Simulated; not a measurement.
# Current across vacuum gaps: Pd(111) / 4.75 Å vacuum / Pd(111) and others

Aim: how fast does the conductance fall with the vacuum gap, starting from Pd(111) / 4.75 Å vacuum / Pd(111)?

Method: plane-wave DFT, LDA, PAW files; density and current solved under bias between two reservoirs (Landauer), atoms on ideal sites; PAW set soft_1.

### 1. The starting structure

The cell holds 22 atoms: 22 Pd. Its edges and angles: a = 2.751 Å, b = 2.751 Å, c = 63.666 Å, α = 90.0°, β = 90.0°, γ = 120.0°. It derives from Pd. Regions: left lead, 11 atoms (11 Pd); right lead, 11 atoms (11 Pd). Vacuum lies along c.

### 2. The sweep at 4.75 Å

The density is solved on a 8×8 mesh with one point along the slab's normal, since vacuum closes the cell; the transmission takes a finer 24×24 mesh, because tunnelling weighs small parts of the zone. The current is taken at 300 K, and the energy step of 0.036 eV resolves that Fermi function; the density is filled with the wider smearing of 0.1 eV, which the coarser mesh needs. The outer part of each lead acts as a reservoir.

The input, input.yaml:

```yaml
crystal:
  lattice:
    - [2.7505039575, 0.0, 0.0]
    - [-1.3752519787, 2.3820063004, 0.0]
    - [0.0, 0.0, 63.6655415419]
  atoms:
    - { symbol: Pd, position: [0.0, 0.0, 0.109949587] }
    - { symbol: Pd, position: [0.3333333333, 0.6666666667, 0.1452241959] }
    - { symbol: Pd, position: [0.6666666667, 0.3333333333, 0.1804988048] }
    - { symbol: Pd, position: [0.0, 0.0, 0.2157734137] }
    - { symbol: Pd, position: [0.3333333333, 0.6666666667, 0.2510480225] }
    - { symbol: Pd, position: [0.6666666667, 0.3333333333, 0.2863226314] }
    - { symbol: Pd, position: [0.0, 0.0, 0.3215972403] }
    - { symbol: Pd, position: [0.3333333333, 0.6666666667, 0.3568718492] }
    - { symbol: Pd, position: [0.6666666667, 0.3333333333, 0.3921464581] }
    - { symbol: Pd, position: [0.0, 0.0, 0.427421067] }
    - { symbol: Pd, position: [0.3333333333, 0.6666666667, 0.4626956758] }
    - { symbol: Pd, position: [0.0, 0.0, 0.5373043242] }
    - { symbol: Pd, position: [0.3333333333, 0.6666666667, 0.572578933] }
    - { symbol: Pd, position: [0.6666666667, 0.3333333333, 0.6078535419] }
    - { symbol: Pd, position: [0.0, 0.0, 0.6431281508] }
    - { symbol: Pd, position: [0.3333333333, 0.6666666667, 0.6784027597] }
    - { symbol: Pd, position: [0.6666666667, 0.3333333333, 0.7136773686] }
    - { symbol: Pd, position: [0.0, 0.0, 0.7489519775] }
    - { symbol: Pd, position: [0.3333333333, 0.6666666667, 0.7842265863] }
    - { symbol: Pd, position: [0.6666666667, 0.3333333333, 0.8195011952] }
    - { symbol: Pd, position: [0.0, 0.0, 0.8547758041] }
    - { symbol: Pd, position: [0.3333333333, 0.6666666667, 0.890050413] }
kpoints:
  mp_grid: { grid: [8, 8, 1] }
hamiltonian:
  xc: lda
  pseudopotentials: { kind: paw, paw: { folder: soft_1 }, xc_functional: pbe }
scf:
  occupations: { method: fermi_dirac, width: 0.1 }
  max_iter: 80
output:
  current_voltage:
    leads: [[4, 5], [15, 16]]
    bias: [0.6]
    kmesh: [24, 24]
    de: 0.036
    electrode_ends: [10, 11]
  write_potential: true
  write_density: true
  volumetric_format: npy
  elf: true
```

The run is started by

```
dft run input.yaml --threads 4 --pin off --max-ram 15360MiB --backend cpu --events-out ev --progress --plain --runs-dir out
```

Numbers of over 12 decimals in the logs are rounded to 6 here.

The log of the run:

```text
Engine: dft, aarch64-unknown-linux-gnu
Pseudopotentials: kind: paw
Pseudopotential: Pd, paw, valence charge 18, recommended cutoff 420 eV (normal), soft_1/Pd.paw
Functional definition: SPW92
  exchange = slater_x
  correlation = pw_c
Crystal: 22 atoms, lattice volume = 417.119 Å³
Basis set: ecut = 420 eV, 8151 PW (Γ)
Bands: 238, of which v1, the nominal top of the filled ones, is band 198 counted from 1 (197 counted from 0)
Symmetry: 12 space group operations
Space group: P-3m1 (ITA 164), of the structure as read, at distance tolerance 7.5e-5 Å
k-points: 10 of 64
Non-local potential: Pd, projectors of the file, l = 0: 2, l = 1: 2, l = 2: 2, l = 3: 1
PAW form: soft (Blöchl's): semilocal exchange-correlation on the pseudo side does not see the compensation charge
PAW frozen core: Pd, regenerated for the run's functional, and the local potential with it (the file was generated under x = pbe(κ = 0.804, μ = 0.219515), c = pbe(β = 0.066725))
PAW one-centre angular grid: Pd, 590 points (default); XC on 64 Gauss nodes
Initial density: superposition of atomic densities (neutral atoms: chi_scale 0, normalization atom)
Initial wavefunctions: pseudopotential atomic-orbital guess
Functional: x = slater, c = lda
SCF iter   1: F=—  HF=-150607.447090 eV  |F-HF|=—  |Δ(HF+E_count)|=         —  Δρ=1.58e-1  dr2=1.51e2  ethr=3.10e-3  ⟨swp⟩=5.9  Hψ=9578  notcnv=0  defer=43
preconditioner: auto → LDOS  [metal: Δε(μ)=0.013 eV  Ē_g=7.608 eV  σ=0.100 eV  W_gap=0.03  n_scr=132 (ndim 8)  ℏωp=27.0 eV  f_vac=0.211  D(μ)=45.29/eV (n_scr^D=526)  β→1.0]
SCF iter   2: F=—  HF=-150622.796605 eV  |F-HF|=—  |Δ(HF+E_count)|=    1.53e1  Δρ=2.06e-1  dr2=1.57e2  ethr=3.10e-3  ⟨swp⟩=3.9  Hψ=6347  notcnv=0  defer=157
SCF iter   3: F=—  HF=-150579.902105 eV  |F-HF|=—  |Δ(HF+E_count)|=    4.29e1  Δρ=3.26e-2  dr2=4.11e0  ethr=3.10e-3  ⟨swp⟩=2.5  Hψ=4972  notcnv=0  defer=234
SCF iter   4: F=—  HF=-150579.040875 eV  |F-HF|=—  |Δ(HF+E_count)|=   8.61e-1  Δρ=6.81e-3  dr2=6.32e-1  ethr=1.04e-3  ⟨swp⟩=2.9  Hψ=4012  notcnv=0  defer=215
SCF iter   5: F=—  HF=-150578.953044 eV  |F-HF|=—  |Δ(HF+E_count)|=   8.78e-2  Δρ=1.66e-3  dr2=4.69e-2  ethr=1.60e-4  ⟨swp⟩=2.3  Hψ=3535  notcnv=0  defer=215
SCF iter   6: F=—  HF=-150578.954782 eV  |F-HF|=—  |Δ(HF+E_count)|=   1.74e-3  Δρ=9.13e-4  dr2=1.30e-2  ethr=1.18e-5  ⟨swp⟩=2.2  Hψ=3565  notcnv=0  defer=215
SCF iter   7: F=—  HF=-150578.953921 eV  |F-HF|=—  |Δ(HF+E_count)|=   8.62e-4  Δρ=3.36e-4  dr2=3.36e-3  ethr=3.29e-6  ⟨swp⟩=2.1  Hψ=2999  notcnv=0  defer=215
SCF iter   8: F=—  HF=-150578.953846 eV  |F-HF|=—  |Δ(HF+E_count)|=   7.48e-5  Δρ=1.95e-4  dr2=3.84e-4  ethr=8.49e-7  ⟨swp⟩=1.7  Hψ=2495  notcnv=0  defer=215
SCF iter   9: F=—  HF=-150578.953829 eV  |F-HF|=—  |Δ(HF+E_count)|=   1.70e-5  Δρ=5.38e-5  dr2=1.27e-4  ethr=9.70e-8  ⟨swp⟩=2.0  Hψ=3219  notcnv=0  defer=215
SCF iter  10: F=—  HF=-150578.953822 eV  |F-HF|=—  |Δ(HF+E_count)|=   6.51e-6  Δρ=3.16e-5  dr2=2.04e-5  ethr=3.22e-8  ⟨swp⟩=1.2  Hψ=2167  notcnv=0  defer=215
SCF iter  11: F=—  HF=-150578.954482 eV  |F-HF|=—  |Δ(HF+E_count)|=   6.60e-4  Δρ=1.27e-5  dr2=3.40e-6  ethr=5.15e-9  ⟨swp⟩=1.4  Hψ=2556  notcnv=0  defer=215
SCF iter  12: F=—  HF=-150578.954482 eV  |F-HF|=—  |Δ(HF+E_count)|=   1.18e-7  Δρ=5.20e-6  dr2=6.13e-7  ethr=8.58e-10  ⟨swp⟩=1.6  Hψ=2428  notcnv=0  defer=215
SCF iter  13: F=-150578.954482 eV  HF=-150578.954482 eV  |F-HF|=4.56e-8  |Δ(HF+E_count)|=   2.10e-9  Δρ=2.05e-6  dr2=4.79e-8  ethr=2.53e-11  ⟨swp⟩=11.8  Hψ=10991  notcnv=0
SCF 1 converged in 13 iterations: F = -150578.954482 eV  dr2 = 4.79e-8
  greatest PAW one-centre occupation: 0.999 electrons in one spin orbital (limit 2), on the Pd atom at site 16 (counted from 0), in its partial waves of l = 0
bias +0 V, iteration  1: dr2 1.74e-1 eV, mean Fermi level 13.7932 eV
bias +0 V, iteration  2: dr2 4.52e-3 eV, mean Fermi level 13.7908 eV
bias +0 V, iteration  3: dr2 2.89e-3 eV, mean Fermi level 13.7941 eV
bias +0 V, iteration  4: dr2 2.63e-4 eV, mean Fermi level 13.7932 eV
bias +0 V, iteration  5: dr2 6.43e-5 eV, mean Fermi level 13.7936 eV
bias +0 V, iteration  6: dr2 7.21e-6 eV, mean Fermi level 13.7936 eV
bias +0 V, iteration  7: dr2 1.27e-6 eV, mean Fermi level 13.7936 eV
bias +0 V, iteration  8: dr2 2.62e-7 eV, mean Fermi level 13.7935 eV
bias +0 V, iteration  9: dr2 4.92e-8 eV, mean Fermi level 13.7935 eV
bias +0.6 V, iteration  1: dr2 2.99e3 eV, mean Fermi level 13.8628 eV
bias +0.6 V, iteration  2: dr2 7.82e2 eV, mean Fermi level 13.7869 eV
bias +0.6 V, iteration  3: dr2 2.64e1 eV, mean Fermi level 13.8056 eV
bias +0.6 V, iteration  4: dr2 6.71e0 eV, mean Fermi level 13.7967 eV
bias +0.6 V, iteration  5: dr2 3.41e-1 eV, mean Fermi level 13.7933 eV
bias +0.6 V, iteration  6: dr2 5.24e-2 eV, mean Fermi level 13.7926 eV
bias +0.6 V, iteration  7: dr2 1.35e-2 eV, mean Fermi level 13.7929 eV
bias +0.6 V, iteration  8: dr2 1.55e-3 eV, mean Fermi level 13.7930 eV
bias +0.6 V, iteration  9: dr2 2.78e-4 eV, mean Fermi level 13.7931 eV
bias +0.6 V, iteration 10: dr2 9.30e-4 eV, mean Fermi level 13.7933 eV
bias +0.6 V, iteration 11: dr2 3.03e-5 eV, mean Fermi level 13.7931 eV
bias +0.6 V, iteration 12: dr2 5.26e-6 eV, mean Fermi level 13.7931 eV
bias +0.6 V, iteration 13: dr2 5.91e-7 eV, mean Fermi level 13.7931 eV
bias +0.6 V, iteration 14: dr2 7.79e-8 eV, mean Fermi level 13.7931 eV
transmission: 200 of 1952 steps passed
transmission: 392 of 1952 steps passed
[...]
transmission: 2074 of 2074 steps passed
WARN: The output density's exchange-correlation potential varies sharply where the density is thin. Do not read a vacuum level from v_tot or v_xc, or from such a field of the output density. On a cell that repeats whose density bears no net charge and no dipole along the vacuum's axis use v_es (v_loc + v_h of the components); under efield.dipole_correction with no amplitude use v_es + v_field, which holds any externa [...]
SCF converged after 13 iterations
Free energy (F): -150578.954482 eV
Harris-Foulkes:  -150578.954482 eV  (|F-HF|=4.56e-8)
Internal energy: -150577.548340 eV  (E = F + TS)
E sigma→0 (E₀):  -150578.251411 eV
Entropy (-TS):   -1.406143 eV (-63.916 meV/atom)
Fermi energy:    13.789976 eV
--- Per-component energies (eV) ---
  E_band       = -5365.403097
  E_kinetic    = 9856.806975
  E_local      = -698380.014691  (includes V_loc(G=0)·N_el)
  E_nonlocal   = 8278.663980
  E_hartree    = 344074.685698
  E_xc         = -3026.282774
  E_vxc        = -3843.132688  (∫ρ·V_xc dr)
  E_paw        = -81022.880590  (= ΣΔE_a)
  E_vpaw       = -9427.110922  (= ΣTr[D̂ρ^β])
  E_aug_tail   = 0.004494  (compensation charges beyond the density's cutoff)
  E_ewald      = 269626.492416
  E_core_change = 14.976152  (= ΣΔE_core)
  E_smearing   = -1.406143  (= −TS)
  E_closure    = -0.000000  (closes the sum)
  Σ components = -150578.954482   (vs F -150578.954482, Δ=0.00e0)
--- Band table (eV; the first three rows and the last of 10) ---
  k-point 0: bands = [... 194 lower, 12.9844, 13.0496, 13.0496, 13.0498, 13.0498, 13.1342, 13.2936, 13.2936, ... 36 higher]
  k-point 1: bands = [... 194 lower, 12.8029, 12.8643, 12.8645, 12.8901, 13.0724, 13.0727, 13.1047, 13.1910, ... 36 higher]
  k-point 2: bands = [... 194 lower, 13.0023, 13.0025, 13.1269, 13.1272, 13.2044, 13.2674, 13.3361, 13.3365, ... 36 higher]
  k-point 9: bands = [... 194 lower, 13.7294, 13.7294, 13.7430, 13.7437, 18.5542, 18.5543, 18.6043, 18.6048, ... 36 higher]
--- Current–voltage curve ---
  leads      : [4, 5] from 7.00 to 29.46 and [15, 16] from 34.21 to 56.67 Å, reservoirs outside 21.29 and 42.37
  electrodes : end at 29.46 and 34.21 Å
  density    : 276 bands, filled at a thermal energy of 1.000e-1 eV; current at 300 K
  bias (V)   current (A)   every other point   every other energy   edges, levels   drop (V)   electrons moved   misfit (meV)   iterations
        +0      0.0000e0            0.0000e0             0.0000e0        0.0000e0     +0.000            0.00e0           24.9   9
      +0.6     3.4475e-6           3.4445e-6            3.4488e-6       1.2525e-8     +0.587           9.24e-3           25.9   14
  At 0 V the conductance is 5.1774e-6 S, 7.9024e13 S/m².
```

Run time: 6.6 min. Hardware: 4 threads of Arm Neoverse V1, shared host; peak memory 3.6 GiB; 23 min of CPU time.

This step gave:

```yaml
free_energy: -150578.9545 eV
energy_at_zero_smearing: -150578.2514 eV
fermi_energy: 13.79 eV
conductance_at_0_v: 7.90e13 S/m²
conductance_at_0_v_per_cell: 0.06682 G₀
current_at_0p6_v: 3.45e-6 A
voltage_drop_at_0p6_v: 0.5869 V
cell_area: 6.552 Å²
i_v_at_the_lowest_positive_bias_per_cell: 0.07416 G₀
```

Cell area 6.552 Å². Current through one cell, I against bias:

| bias (V) | current through one cell, I (μA) |
| --- | --- |
| 0.000 | 0 |
| 0.600 | 3.45 |

Curves for up to five of the biases; the window between the two Fermi levels is ±V/2. The transmission per spin, zone mean by energy, zero at the mean Fermi level; read off at these points:

| energy (eV) | 0 V | 0.6 V |
| --- | --- | --- |
| -0.576 | - | 0.102 |
| -0.540 | - | 0.0971 |
| -0.504 | - | 0.0964 |
| -0.468 | - | 0.0986 |
| -0.432 | - | 0.0950 |
| -0.360 | - | 0.0915 |
| -0.324 | - | 0.0829 |
| -0.288 | 0.103 | 0.0838 |
| -0.252 | 0.107 | 0.0765 |
| -0.216 | 0.101 | 0.0771 |
| -0.180 | 0.0953 | 0.0729 |
| -0.144 | 0.0935 | 0.0736 |
| -0.108 | 0.0843 | 0.0727 |
| -0.072 | 0.0746 | 0.0759 |
| -0.036 | 0.0679 | 0.0753 |
| 0.000 | 0.0653 | 0.0755 |
| 0.036 | 0.0639 | 0.0762 |
| 0.072 | 0.0635 | 0.0752 |
| 0.108 | 0.0641 | 0.0739 |
| 0.144 | 0.0641 | 0.0737 |
| 0.180 | 0.0649 | 0.0715 |
| 0.216 | 0.0657 | 0.0696 |
| 0.252 | 0.0666 | 0.0683 |
| 0.288 | 0.0682 | 0.0683 |
| 0.324 | - | 0.0688 |
| 0.360 | - | 0.0696 |
| 0.432 | - | 0.0717 |
| 0.468 | - | 0.0731 |
| 0.504 | - | 0.0744 |
| 0.540 | - | 0.0750 |
| 0.576 | - | 0.0765 |

The open channels of the leads at 0 V, zone mean by energy, zero at the Fermi level:

| energy (eV) | channels left | channels right |
| --- | --- | --- |
| -0.288 | 1.92 | 1.92 |
| -0.252 | 2 | 2 |
| -0.216 | 1.91 | 1.91 |
| -0.180 | 1.91 | 1.91 |
| -0.144 | 1.93 | 1.95 |
| -0.108 | 1.81 | 1.81 |
| -0.072 | 1.76 | 1.76 |
| -0.036 | 1.39 | 1.39 |
| 0.000 | 1.27 | 1.27 |
| 0.036 | 1.12 | 1.12 |
| 0.072 | 1.06 | 1.06 |
| 0.108 | 0.929 | 0.929 |
| 0.144 | 0.939 | 0.939 |
| 0.180 | 0.908 | 0.908 |
| 0.216 | 0.700 | 0.700 |
| 0.252 | 0.627 | 0.627 |
| 0.288 | 0.502 | 0.502 |

Table of Hartree potential energy less that at 0 V, planar mean, 0.6 V by z:

| z (Å) | Hartree potential energy less that at 0 V, planar mean, 0.6 V (eV) |
| --- | --- |
| 0 | 1.0e-5 |
| 2 | 0.110 |
| 4 | 0.219 |
| 6 | 0.298 |
| 8 | 0.299 |
| 10 | 0.299 |
| 12 | 0.298 |
| 14 | 0.298 |
| 16 | 0.299 |
| 18 | 0.297 |
| 20 | 0.294 |
| 22 | 0.291 |
| 24 | 0.290 |
| 26 | 0.291 |
| 28 | 0.289 |
| 30 | 0.290 |
| 32 | -0.0309 |
| 34 | -0.295 |
| 36 | -0.295 |
| 38 | -0.293 |
| 40 | -0.290 |
| 42 | -0.290 |
| 44 | -0.292 |
| 46 | -0.296 |
| 48 | -0.298 |
| 50 | -0.300 |
| 52 | -0.300 |
| 54 | -0.300 |
| 56 | -0.300 |
| 58 | -0.293 |
| 60 | -0.201 |
| 62 | -0.0916 |

ELF in the ca plane at fractional y = 0.667, with atoms of Pd within 0.2 Å of it. It is the smooth field of the valence electrons, not physical close to the nuclei.

Values, 5 rows by 16 columns, each cell a mean:
```
0.31 0.25 0.37 0.20 0.21 0.19 0.36 0.26 0.30 0.32 0.19 0.21 0.15 0.04 0.00 0.00
0.27 0.22 0.30 0.21 0.32 0.22 0.29 0.23 0.25 0.26 0.23 0.32 0.16 0.04 0.00 0.00
0.19 0.17 0.21 0.28 0.35 0.29 0.21 0.18 0.18 0.20 0.34 0.37 0.21 0.04 0.00 0.00
0.18 0.17 0.21 0.29 0.31 0.30 0.21 0.17 0.18 0.20 0.34 0.32 0.22 0.04 0.00 0.00
0.23 0.20 0.26 0.23 0.38 0.24 0.25 0.21 0.23 0.23 0.28 0.38 0.17 0.04 0.00 0.00
```
Columns run along c (16.0 Å, from fractional 0.72 to 0.97 of the cell), rows up along a (2.8 Å). Atoms in or near the plane, at fractional coordinates: Pd at (0.78, 0.33), Pd at (0.89, 0.33).

Electrostatic potential energy in the ca plane at fractional y = 0.667, with atoms of Pd within 0.2 Å of it. With pseudopotentials it is smooth inside the atoms' cores, unlike the true potential.

Values in eV, 5 rows by 16 columns, each cell a mean:
```
  0   8  -6  15  13  15  -4   6   2   0  15  14  18  19  19  19
  6  12   3  13  -2  13   3  10   8   7  10   0  17  19  19  19
 15  17  15   4 -37   1  14  16  16  15  -7 -34  11  19  19  19
 16  17  15   2 -41  -2  16  17  16  16 -11 -38  10  19  19  19
 11  13   7  11 -14  10   9  13  11  10   5 -12  15  19  19  19
```
Columns run along c (16.0 Å, from fractional 0.72 to 0.97 of the cell; values clipped at the 3rd and 97th percentile), rows up along a (2.8 Å). Atoms in or near the plane, at fractional coordinates: Pd at (0.78, 0.33), Pd at (0.89, 0.33).

Valence density in the ca plane at fractional y = 0.667, with atoms of Pd within 0.2 Å of it. It is the smooth field of the valence electrons, not physical close to the nuclei.

Ten steps, logarithmic in the rise over the least value, from '0' (0 e/Å³) to '9' (14 e/Å³), each cell a mean:
```
54223554222222222455322455321222210000000000
54223554222222222455322455321222210000000000
43222443223454322344222344322355320000000000
22112222224787422222211222223688631000000000
21111122236999632221111122124899841000000000
21111222236999632221111122224899841000000000
22112222225787522222211222223688631000000000
43222443223454322343222344322455421000000000
```
Columns run along c (16.0 Å, from fractional 0.72 to 0.97 of the cell), rows up along a (2.8 Å). Atoms in or near the plane, at fractional coordinates: Pd at (0.78, 0.33), Pd at (0.89, 0.33).

I/V at 0.6 V is 0.07416 G0 per cell.

By hand: at 0.6 V the transmission averages 0.0741 per spin between −V/2 and V/2, so I ≈ G0 T V = 7.748×10⁻⁵ S × 0.0741 × 0.6 V = 3.4e-6 A, against 3.4e-6 A from the program's sum.

### 3. Gap of 6.5 Å, plane to plane

The gap changes to 6.5 Å.

The cell differs from the one that the last finished run ended in (c 63.666 → 65.416 Å).

The input, input.yaml:

```yaml
crystal:
  lattice:
    - [2.7505039575, 0.0, 0.0]
    - [-1.3752519787, 2.3820063004, 0.0]
    - [0.0, 0.0, 65.4155415419]
  atoms:
    - { symbol: Pd, position: [0.0, 0.0, 0.1070082099] }
    - { symbol: Pd, position: [0.3333333333, 0.6666666667, 0.1413391506] }
    - { symbol: Pd, position: [0.6666666667, 0.3333333333, 0.1756700913] }
    - { symbol: Pd, position: [0.0, 0.0, 0.210001032] }
    - { symbol: Pd, position: [0.3333333333, 0.6666666667, 0.2443319727] }
    - { symbol: Pd, position: [0.6666666667, 0.3333333333, 0.2786629134] }
    - { symbol: Pd, position: [0.0, 0.0, 0.3129938541] }
    - { symbol: Pd, position: [0.3333333333, 0.6666666667, 0.3473247948] }
    - { symbol: Pd, position: [0.6666666667, 0.3333333333, 0.3816557354] }
    - { symbol: Pd, position: [0.0, 0.0, 0.4159866761] }
    - { symbol: Pd, position: [0.3333333333, 0.6666666667, 0.4503176168] }
    - { symbol: Pd, position: [0.0, 0.0, 0.5496823832] }
    - { symbol: Pd, position: [0.3333333333, 0.6666666667, 0.5840133239] }
    - { symbol: Pd, position: [0.6666666667, 0.3333333333, 0.6183442646] }
    - { symbol: Pd, position: [0.0, 0.0, 0.6526752052] }
    - { symbol: Pd, position: [0.3333333333, 0.6666666667, 0.6870061459] }
    - { symbol: Pd, position: [0.6666666667, 0.3333333333, 0.7213370866] }
    - { symbol: Pd, position: [0.0, 0.0, 0.7556680273] }
    - { symbol: Pd, position: [0.3333333333, 0.6666666667, 0.789998968] }
    - { symbol: Pd, position: [0.6666666667, 0.3333333333, 0.8243299087] }
    - { symbol: Pd, position: [0.0, 0.0, 0.8586608494] }
    - { symbol: Pd, position: [0.3333333333, 0.6666666667, 0.8929917901] }
kpoints:
  mp_grid: { grid: [8, 8, 1] }
hamiltonian:
  xc: lda
  pseudopotentials: { kind: paw, paw: { folder: soft_1 }, xc_functional: pbe }
scf:
  occupations: { method: fermi_dirac, width: 0.1 }
  max_iter: 80
output:
  current_voltage:
    leads: [[4, 5], [15, 16]]
    bias: [0.6]
    kmesh: [24, 24]
    de: 0.036
    electrode_ends: [10, 11]
  write_potential: true
  write_density: true
  volumetric_format: npy
```

The log of the run:

```text
[...]
Crystal: 22 atoms, lattice volume = 428.584 Å³
Basis set: ecut = 420 eV, 8373 PW (Γ)
Bands: 238, of which v1, the nominal top of the filled ones, is band 198 counted from 1 (197 counted from 0)
Symmetry: 12 space group operations
[...]
k-points: 10 of 64
[...]
k-point 9: bands = [... 194 lower, 13.2163, 13.2163, 13.2302, 13.2302, 18.0409, 18.0410, 18.0914, 18.0915, ... 36 higher]
--- Current–voltage curve ---
[...]
electrodes : end at 29.46 and 35.96 Å
  density    : 274 bands, filled at a thermal energy of 1.000e-1 eV; current at 300 K
[...]
+0.6     9.9130e-8           9.4148e-8            9.8936e-8      1.4060e-10     +0.599           6.08e-3           25.8   13
  At 0 V the conductance is 1.3572e-7 S, 2.0715e12 S/m².
[key lines of the parts left out:]
SCF converged after 14 iterations
Free energy (F): -150578.906337 eV
Fermi energy:    13.276925 eV
```

Wall time 6.8 min (4 threads); peak memory 3.4 GiB; 23 min of CPU time.

This step gave:

- free energy: -150578.9063 eV
- energy at zero smearing: -150578.2037 eV
- Fermi energy: 13.28 eV
- conductance at 0 V: 2.07e12 S/m²
- conductance at 0 V per cell: 0.001752 G₀
- current at 0.6 V: 9.91e-8 A
- voltage drop at 0.6 V: 0.5992 V
- I/V at the lowest positive bias, per cell: 0.002132 G₀

(Part 1 of 2 ends here.)

[Logs are printed without paths, hosts, clocks, repeated set-up lines and the standing remarks that a program may print on its own settings, such as how far it seeks lower states.]

[Hosts, paths, dates, database ids (printed as entryN), source tags and the programs' standing remarks are cut or masked in the printed files.]
